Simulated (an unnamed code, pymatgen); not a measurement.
# Powder pattern of Zr₂Fe₃Rh

```
sample
1.0
    4.9401068700     0.0000000000     0.0000000000
   -2.4700534400     4.2782580500     0.0000000000
    0.0000000000     0.0000000000    12.8396458400
Rh Zr Fe
3 6 9
Direct
0.66666667 0.33333333 0.83333333
0.33333333 0.66666667 0.16666667
0.00000000 0.00000000 0.50000000
0.00000000 0.00000000 0.87879000
0.33333333 0.66666667 0.78787000
0.66666667 0.33333333 0.21213000
0.00000000 0.00000000 0.12121000
0.33333333 0.66666667 0.54546000
0.66666667 0.33333333 0.45454000
0.50000000 0.00000000 0.00000000
0.50000000 0.50000000 0.00000000
0.00000000 0.50000000 0.00000000
0.16666667 0.33333333 0.33333333
0.16666667 0.83333333 0.33333333
0.66666667 0.83333333 0.33333333
0.83333333 0.66666667 0.66666667
0.83333333 0.16666667 0.66666667
0.33333333 0.16666667 0.66666667
```

A made-up structure: cell and coordinates come from a PBE relaxation of a made-up starting structure.

Q: Which lines appear with neutrons of λ = 1.494 Å between 5° and 80°, and how strong are they (the 25 strongest lines; isotropic B of 0.52 Å² (Rh), 0.56 Å² (Zr) and 0.67 Å² (Fe))?

```
2θ (°)   d (Å)      I  hkl
20.103  4.2799   18.6  003
21.211  4.0589    7.2  101
33.828  2.5676   37.3  104
35.206  2.4701   12.8  110
39.665  2.2018   61.3  015
40.862  2.1399   28.1  006
40.874  2.1393  100.0  113
41.467  2.1100   85.2  021
43.195  2.0294   89.4  202
49.625  1.7801   22.3  024
52.604  1.6858    2.5  107
54.065  1.6436    5.8  205
55.014  1.6174    2.9  116
55.499  1.6044    2.2  211
59.617  1.5027    4.6  018
62.298  1.4441   23.8  214
63.150  1.4266   14.4  009
63.177  1.4261    4.4  300
64.888  1.3924   32.8  027
66.175  1.3683   48.3  125
67.026  1.3530   40.8  303
71.165  1.2838   70.1  208
74.435  1.2350   65.9  220
76.026  1.2130    2.6  217
78.030  1.1866    8.3  223
```

The strongest lines are 113 at 40.87°, 202 at 43.20° and 021 at 41.47°. Calculated with pymatgen: kinematic powder neutron diffraction, constant wavelength, bound coherent scattering lengths of natural elements, Lorentz factor 1/(sin² θ cos θ), nuclear scattering alone. In this Laue class inequivalent planes fall at the same angle; a line is named by one strong member, which may differ between radiations.

Intensity goes as |F|² × multiplicity × Lorentz factor, with F = Σ b exp(−B s²) × Σ exp 2πi(hx + ky + lz) over the elements, s = sin θ/λ (b in fm):

| hkl | s (Å⁻¹) | Rh: b·T × phase sum | Zr: b·T × phase sum | Fe: b·T × phase sum | abs F | m | L | I |
| --- | --- | --- | --- | --- | --- | --- | --- | --- |
| 113 | 0.234 | 5.72 × (-3.00) | 6.94 × (-3.93) | 9.11 × (-3.00) | 71.8 | 12 | 8.8 | 100.0 |
| 006 | 0.234 | 5.72 × (3.00) | 6.94 × (-0.85) | 9.11 × (9.00) | 93.2 | 2 | 8.8 | 28.1 |
| 116 | 0.309 | 5.59 × (3.00) | 6.79 × (-0.85) | 8.86 × (-3.00) | 15.6 | 12 | 5.3 | 2.9 |

For 113, |F| is 51 % of what all atoms in phase would give; for 116 it is 11 %.

What the underlying runs cost (Zr2Fe3Rh), all on 4 threads of Arm Neoverse V1, shared host:

| program | run | level | atoms | k-mesh | cutoff | wall time |
| --- | --- | --- | --- | --- | --- | --- |
| pymatgen | neutron powder pattern | – | – | – | – | 1.8 s |
| unnamed code | cell relaxation | PBE, spin-polarised | 6 | 7×7×7 | 420 eV | 77 s |

[Logs are printed without paths, hosts, clocks, repeated set-up lines and the standing remarks that a program may print on its own settings, such as how far it seeks lower states.]

[A formula made up here can match a known compound.]
